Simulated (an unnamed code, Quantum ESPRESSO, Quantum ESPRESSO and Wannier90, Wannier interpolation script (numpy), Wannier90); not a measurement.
## Berry curvature and Hall response of free-standing square Cr monolayer, spacing 3.072 A

Aim: the intrinsic anomalous Hall and Nernst conductivities of free-standing square Cr monolayer, spacing 3.072 A, and how far they are converged.

Program: Quantum ESPRESSO and Wannier90. Level of theory: PBE, plane waves, spinors with spin–orbit coupling; Wannier interpolation. Results are calculated unless marked as measured.

Most raw output is cut from this account.

## (1) The starting structure

The cell holds 1 atom: 1 Cr. Cell: a = 3.072 Å, b = 3.072 Å, c = 14.000 Å, α = 90.0°, β = 90.0°, γ = 90.0°. model lattice. Vacuum lies along c.

 

## (2) Self-consistent run

Without spin–orbit coupling the anomalous Hall conductivity of a collinear magnet vanishes, so the run uses two-component states. It also sets the energy scale for the windows of the Wannier step. With the coupling on, the direction of the moments lowers the symmetry and decides which components may be finite.

Starting order: parallel moments, majority spin along (0.00, 0.00, 1.00).

Contents of scf.in:

```
&control
  calculation = 'scf', prefix = 'w', outdir = './tmp', pseudo_dir = './pseudo'
/
&system
  ibrav = 0, nat = 1, ntyp = 1
  ecutwfc = 80
  occupations = 'smearing', smearing = 'mv', degauss = 0.009996
  nbnd = 29
  noncolin = .true., lspinorb = .true.
  starting_magnetization(1) = 0.268, angle1(1) = 0.0000, angle2(1) = 0.0000
/
&electrons
  conv_thr = 1e-09, mixing_beta = 0.4, mixing_mode = 'local-TF', electron_maxstep = 100
/
CELL_PARAMETERS angstrom
 3.07200000 0.00000000 0.00000000
 0.00000000 3.07200000 0.00000000
 0.00000000 0.00000000 14.00000000
ATOMIC_SPECIES
 Cr 1.0 Cr.upf
ATOMIC_POSITIONS crystal
 Cr 0.00000000 0.00000000 0.50000000
K_POINTS automatic
 7 7 1 0 0 0
```

Launch:

```bash
> OMP_NUM_THREADS=1 mpirun -n 2 pw.x -nk 2 -in scf.in > scf.out
```

The job ended after 2.2 min (2 MPI ranks of Arm Neoverse N1, shared host).

Read from the output:

| Quantity | Value |
| --- | --- |
| Fermi energy | -1.523 eV |
| magnetization | 0, 0, 5.07 μB |
| absolute magnetization | 5.07 μB |

Spin moment in the sphere by atom:

```tsv
atom	x (μB)	y (μB)	z (μB)	size
Cr1	0.00	0.00	4.41	4.41
```

The run ends ferromagnetic, in the typed pattern.

## (3) States along a path

A path that lies mostly off the mesh serves as the test of the interpolation.

Contents of bands.in:

```
&control
  calculation = 'bands', prefix = 'w', outdir = './tmp', pseudo_dir = './pseudo', verbosity = 'low'
/
&system
  ibrav = 0, nat = 1, ntyp = 1
  ecutwfc = 80
  occupations = 'smearing', smearing = 'mv', degauss = 0.009996
  nbnd = 29
  noncolin = .true., lspinorb = .true.
  starting_magnetization(1) = 0.268, angle1(1) = 0.0000, angle2(1) = 0.0000
/
&electrons
  conv_thr = 1e-09, mixing_beta = 0.4, mixing_mode = 'local-TF', electron_maxstep = 100, diago_full_acc = .true.
/
CELL_PARAMETERS angstrom
 3.07200000 0.00000000 0.00000000
 0.00000000 3.07200000 0.00000000
 0.00000000 0.00000000 14.00000000
ATOMIC_SPECIES
 Cr 1.0 Cr.upf
ATOMIC_POSITIONS crystal
 Cr 0.00000000 0.00000000 0.50000000
K_POINTS crystal_b
4
 0.00000000 0.00000000 0.00000000 10
 0.00000000 0.50000000 0.00000000 10
 0.50000000 0.50000000 0.00000000 10
 0.00000000 0.00000000 0.00000000 10
```

Launch:

```bash
> OMP_NUM_THREADS=1 mpirun -n 2 pw.x -nk 2 -in bands.in > bands.out
```

It took 3.5 min on 2 MPI ranks.

## (4) Non-self-consistent run

This interface needs every point of a uniform mesh, without symmetry, and many empty states for the outer window.

Contents of nscf.in:

```
&control
  calculation = 'nscf', prefix = 'w', outdir = './tmp', pseudo_dir = './pseudo', verbosity = 'low'
/
&system
  ibrav = 0, nat = 1, ntyp = 1
  ecutwfc = 80
  occupations = 'smearing', smearing = 'mv', degauss = 0.009996
  nbnd = 89
  noncolin = .true., lspinorb = .true.
  starting_magnetization(1) = 0.268, angle1(1) = 0.0000, angle2(1) = 0.0000
  nosym = .true., noinv = .true.
/
&electrons
  conv_thr = 1e-09, mixing_beta = 0.4, mixing_mode = 'local-TF', electron_maxstep = 100, diago_full_acc = .true.
/
CELL_PARAMETERS angstrom
 3.07200000 0.00000000 0.00000000
 0.00000000 3.07200000 0.00000000
 0.00000000 0.00000000 14.00000000
ATOMIC_SPECIES
 Cr 1.0 Cr.upf
ATOMIC_POSITIONS crystal
 Cr 0.00000000 0.00000000 0.50000000
K_POINTS crystal
25
 0.0000000000 0.0000000000 0.0000000000 0.04000000
 0.0000000000 0.2000000000 0.0000000000 0.04000000
 0.0000000000 0.4000000000 0.0000000000 0.04000000
 ... (the rest of the uniform mesh)
```

Launch:

```bash
> OMP_NUM_THREADS=1 mpirun -n 2 pw.x -nk 2 -in nscf.in > nscf.out
```

Elapsed: 11 min, on 2 MPI ranks.

## (5) Overlaps, projections and spin matrices

Overlaps between neighbouring points give spreads and the position operator; the spin matrices serve the spin current.

Contents of pw2wan.in:

```
&inputpp
  outdir = './tmp', prefix = 'w', seedname = 'w'
  write_mmn = .true., write_amn = .true., write_spn = .true., spn_formatted = .true.
/
```

Launch:

```bash
> OMP_NUM_THREADS=1 mpirun -n 2 pw2wannier90.x -in pw2wan.in > pw2wannier90.out
```

Elapsed: 95 s, on 2 MPI ranks; 3.2 min of CPU time.

## (6) Wannier90

The subspace is chosen for smoothness across the zone with the frozen states kept; with no localisation steps the functions are the projections of the trial orbitals on that subspace.

Contents of w.win:

```
num_wann = 18
num_bands = 81
exclude_bands = 1-8
dis_win_max = 22.67
dis_froz_max = 1.48
dis_num_iter = 100
dis_conv_tol = 1e-7
dis_mix_ratio = 0.8
num_iter = 0
conv_tol = 1e-6
conv_window = 4
num_print_cycles = 50
guiding_centres = true
spinors = true
spn_formatted = true
write_u_matrices = true
begin projections
f=0.000000,0.000000,0.500000:s;p;d
end projections
begin unit_cell_cart
ang
 3.07200000 0.00000000 0.00000000
 0.00000000 3.07200000 0.00000000
 0.00000000 0.00000000 14.00000000
end unit_cell_cart
begin atoms_frac
Cr 0.00000000 0.00000000 0.50000000
end atoms_frac
mp_grid = 5 5 1
begin kpoints
 0.0000000000 0.0000000000 0.0000000000
 0.0000000000 0.2000000000 0.0000000000
 0.0000000000 0.4000000000 0.0000000000
 ... (the rest of the uniform mesh)
end kpoints
```

Launch:

```bash
> OMP_NUM_THREADS=1 mpirun -n 2 wannier90.x w > wannier90.out
```

Read from the output:

```
gauge-invariant spread : 18.91 Å²
diagonal spread        : 1.38e-5 Å²
off-diagonal spread    : 12.50 Å²
total spread           : 31.42 Å²
```

## (7) Check of the interpolation

Before any sum the model is held against the path.

Contents of w.win:

```
(the same file with)
geninterp = true
```

Launch:

```bash
> OMP_NUM_THREADS=1 postw90.x w > geninterp.out
```

Wannier model against the run's bands. The electronic bands at the labelled points (eV, zero at the Fermi level; # counts the bands kept):

```tsv
point	#3	#4	#5	#6	#7	#8	#9	#10
Γ	-1.99	-1.24	-0.48	-0.45	-0.23	0.26	1.49	1.55
halfway	-1.53	-1.22	-1.03	-0.53	-0.42	1.80	1.86	1.86
X	-0.81	-0.80	-0.38	-0.01	0.67	1.41	1.82	1.95
halfway	-1.11	-0.87	-0.68	1.16	1.80	1.89	2.15	2.21
M	-1.25	-0.58	0.29	0.91	2.60	2.63	3.53	3.58
halfway	-1.19	-0.87	-0.87	-0.71	-0.56	2.16	2.31	2.88
Γ	-1.99	-1.24	-0.48	-0.45	-0.23	0.26	1.49	1.55
```

The same for DFT:

```tsv
point	#3	#4	#5	#6	#7	#8	#9	#10
Γ	-1.99	-1.24	-0.48	-0.45	-0.23	0.26	1.49	1.55
X	-0.81	-0.80	-0.38	0.00	0.68	1.38	1.88	1.92
M	-1.25	-0.57	0.29	0.90	2.59	2.62	3.31	3.38
Γ	-1.99	-1.24	-0.48	-0.45	-0.23	0.26	1.49	1.55
```

Read from the output:

```yaml
miss_along_the_path_near_the_fermi_energy_r_m_s: 0.0262 eV
miss_along_the_path_near_the_fermi_energy_largest: 0.19 eV
```

## (8) Hall conductivity by postw90

postw90 sums the same curvature point by point at zero temperature, here on a coarse mesh as a check of size and sign.

Contents of w.win:

```
(the same file with)
berry = true
berry_task = ahc
berry_kmesh = 50 50 1
fermi_energy_min = -2.5233
fermi_energy_max = -0.5233
fermi_energy_step = 0.1
```

Launch:

```bash
> OMP_NUM_THREADS=1 mpirun -n 2 postw90.x w > ahc.out
```

T = 0 K, mesh [50, 50, 1]. Anomalous Hall conductivity, xy against shift of the Fermi energy, zero at the Fermi energy typed for the model:

```tsv
shift of the Fermi energy (eV)	anomalous Hall conductivity, xy (e²/h)
-1.000	0.017
-0.900	-0.012
-0.800	-0.226
-0.700	-0.932
-0.600	-0.468
-0.500	-0.854
-0.400	-0.132
-0.300	-0.097
-0.200	-0.086
-0.100	-0.068
0.000	-0.055
0.100	-0.048
0.200	-0.045
0.300	-0.042
0.400	-0.04
0.500	-0.039
0.600	-0.039
0.700	-0.036
0.800	-0.036
0.900	-0.035
1.000	-0.037
```

The scan is centred on the Fermi energy typed for the model. At zero temperature and on this coarse mesh it is a rough check: at zero shift it gives -0.055 against -0.083 from the script's dense sum, whose Fermi energy is moved by -188 meV.

## (9) Interpolation on dense meshes

The Berry curvature peaks sharply where spin–orbit coupling splits states near the Fermi energy, so the sum is repeated on finer meshes, and a temperature smooths the occupation step.

A script takes Wannier90's subspace and gauge as they are, with no iterations of its own, and reads the exact spin matrices. Pairs of states closer than 0.02 eV are damped in the spin and orbital sums (the key broadening serves the optics alone). Meshes are rounded to multiples of the Wannier mesh, and the results are averaged over the point group, which imposes its zeros and equalities. The key l_leaves_out drops the listed p shells from the orbital operator. The cell holds 14.0 Å along the normal, vacuum included. Logs give S/cm of that cell; tables and results give the sheet's conductance, and components with a current or field along the normal have no meaning. The axis is that of the majority spin, which the programs print as a positive magnetization.

Contents of berry.in:

```
seed = w
model = wannier90
reduce_mesh = true
fermi_energy = -1.52325
temperature = 300
threads = 2
electrons = 6
moments = 0.000 0.000 4.407
meshes = 55 55 1  115 115 1  170 170 1
outer_window = -6.03 22.67
frozen_window = -6.03 1.48
l_leaves_out = 2  # p shells of the metals
broadening = 0.2
plane = -0.5 -0.5 -0.0  1 0 0  0 1 0
plane_points = 61
node_window = 0.2
node_mesh = 14
```

Launch:

```bash
> python berry.py berry.in
```

Elapsed: 8.1 s, on 2 threads; peak memory 0.13 GiB.

Counting electrons on the dense mesh moves the Fermi energy by -188 meV from the typed one; the mesh and smearing of the self-consistent run and the miss of the model all enter. All sums of the script use the moved value.

The model follows the run's bands within 1.5 eV of the Fermi energy to 26 meV r.m.s. and 190 meV at worst, inside the 50 and 400 meV that were set as limits.

On the meshes from coarse to fine the Hall conductance at 300 K reads -0.084, -0.083 and -0.083 e²/h. The value is small.

On the meshes from coarse to fine the spin Hall component z:xy at 300 K reads 0.040, 0.040 and 0.040 (hbar/e) e²/h. The value is small.

T = 300 K, mesh [170, 170, 1]. Anomalous Hall conductivity, xy against shift of the Fermi energy, zero at the neutral filling:

shift of the Fermi energy (eV), anomalous Hall conductivity, xy (e²/h) and a bar from the least value:
```
    -1.50       0.27 ################
    -1.40       0.76 #######################
    -1.35       1.28 ##############################
    -1.25       0.72 ######################
    -1.20       0.41 ##################
    -1.10       0.48 ###################
    -1.00       0.41 ##################
    -0.95       0.23 ###############
    -0.85       0.06 #############
    -0.75       0.02 ############
    -0.70       0.06 #############
    -0.60      -0.39 ######
    -0.55      -0.85 
    -0.45      -0.61 ###
    -0.35      -0.67 ###
    -0.30      -0.69 ##
    -0.20      -0.23 #########
    -0.10      -0.11 ##########
    -0.05      -0.09 ###########
     0.00      -0.08 ###########
     0.05      -0.08 ###########
     0.10      -0.07 ###########
     0.20      -0.06 ###########
     0.30      -0.05 ###########
     0.35      -0.05 ###########
     0.45      -0.04 ###########
     0.55      -0.04 ###########
     0.60      -0.04 ###########
     0.70      -0.04 ###########
     0.75      -0.04 ###########
     0.85      -0.04 ###########
     0.95      -0.04 ###########
     1.00      -0.04 ###########
     1.10      -0.04 ###########
     1.20      -0.04 ###########
     1.25      -0.04 ###########
     1.35      -0.07 ###########
     1.40      -0.13 ##########
     1.50      -0.27 ########
```

Bands and moments of 0 K. Table of anomalous Nernst conductivity, xy by T:

```tsv
T (K)	anomalous Nernst conductivity, xy (nA/K)
50	-0.007
100	-0.015
150	-0.024
200	-0.031
300	-0.05
400	-0.081
500	-0.13
```

T = 300 K, mesh [170, 170, 1]. The spin Hall conductivity, z:xy by shift of the Fermi energy, zero at the neutral filling:

```tsv
shift of the Fermi energy (eV)	spin Hall conductivity, z:xy ((hbar/e) e²/h)
-1.50	-0.132
-1.35	-0.608
-1.20	-0.198
-1.05	-0.274
-0.95	-0.107
-0.80	-0.009
-0.65	0.03
-0.50	0.424
-0.35	0.285
-0.20	0.072
-0.05	0.044
0.00	0.04
0.05	0.036
0.20	0.026
0.35	0.021
0.50	0.018
0.65	0.016
0.80	0.014
0.95	0.011
1.05	0.009
1.20	0.005
1.35	-0.009
1.50	-0.074
```

Sign(Ω) log10(1 + |Ω|/Å²), Ω along z of the filled states over k along [1.0, 0.0, 0.0] and k along [0.0, 1.0, 0.0].

Ten even steps from '0' (-0.161) to '9' (0.392), each cell a mean:
```
222233333333469964333333332222
222244333334553355433333442222
222466544333333333333445664222
334689643233333333332346986433
334584233333333333333332485433
333452333333333333333333254333
333433333333333333333333334333
333333333333333333333333333333
344333333333322223333333333443
564333333332221122233333333465
863333333332210012233333333368
863333333332210012233333333368
564333333332221122233333333465
344333333333322223333333333443
333333333333333333333333333333
333433333333333333333333334333
333452333333333333333333254333
334584233333333333333332485433
334689643233333333332346986433
222466544333333333333445664222
222244333334553355433333442222
222233333333469964333333332222
```
Columns: k along [1.0, 0.0, 0.0] from -0.5 to 0.5; rows upwards: k along [0.0, 1.0, 0.0] from -0.5 to 0.5.

## (10) Outcome

```
state                                                     : ferromagnetic
anomalous Hall conductivity at 300 K, σ_xy                : -0.083 e²/h
anomalous Nernst conductivity at 300 K, α_xy              : -0.05 nA/K
spin Hall conductivity z:xy (spin:current,field) at 300 K : 0.04 (hbar/e) e²/h
Wannier functions                                         : 18, miss along the path 26 meV r.m.s. near the Fermi energy
```

At 300 K the intrinsic Hall conductivity of the sheet is -0.083 e²/h. The spin Hall conductivity z:xy is 0.04 (hbar/e) e²/h. A shift of the Fermi energy by ±0.1 eV moves the largest component between -0.107 and -0.069 e²/h. The curvature on the map reaches about 2.4 Å². In the results only the spin Hall component with the spin along the moments is given; where spin–orbit splittings are small, it also hangs on the damping of close pairs (0.02 eV here). Only the intrinsic part is computed; wherever there are carriers, scattering adds side-jump and skew parts of either sign. The typed magnetic state was kept; it was not shown to be the lowest, and a real sample may order otherwise. The atoms were not relaxed.

[Logs and program files are shortened in this print: banners, set-up blocks, solver, clock and traceback lines can be left out without a mark of their own.]

[Logs are printed without paths, hosts, clocks, repeated set-up lines and the standing remarks that a program may print on its own settings, such as how far it seeks lower states.]

[Hosts, paths, dates, database ids (printed as entryN), source tags and the programs' standing remarks are cut or masked in the printed files.]

[Where a cell is said to come from a database of computed structures, the database is the Materials Project.]

[Lattice constants of own cells that a recipe calls measured were typed without a cited source.]

[This study's Quantum ESPRESSO runs used version 7.5.]
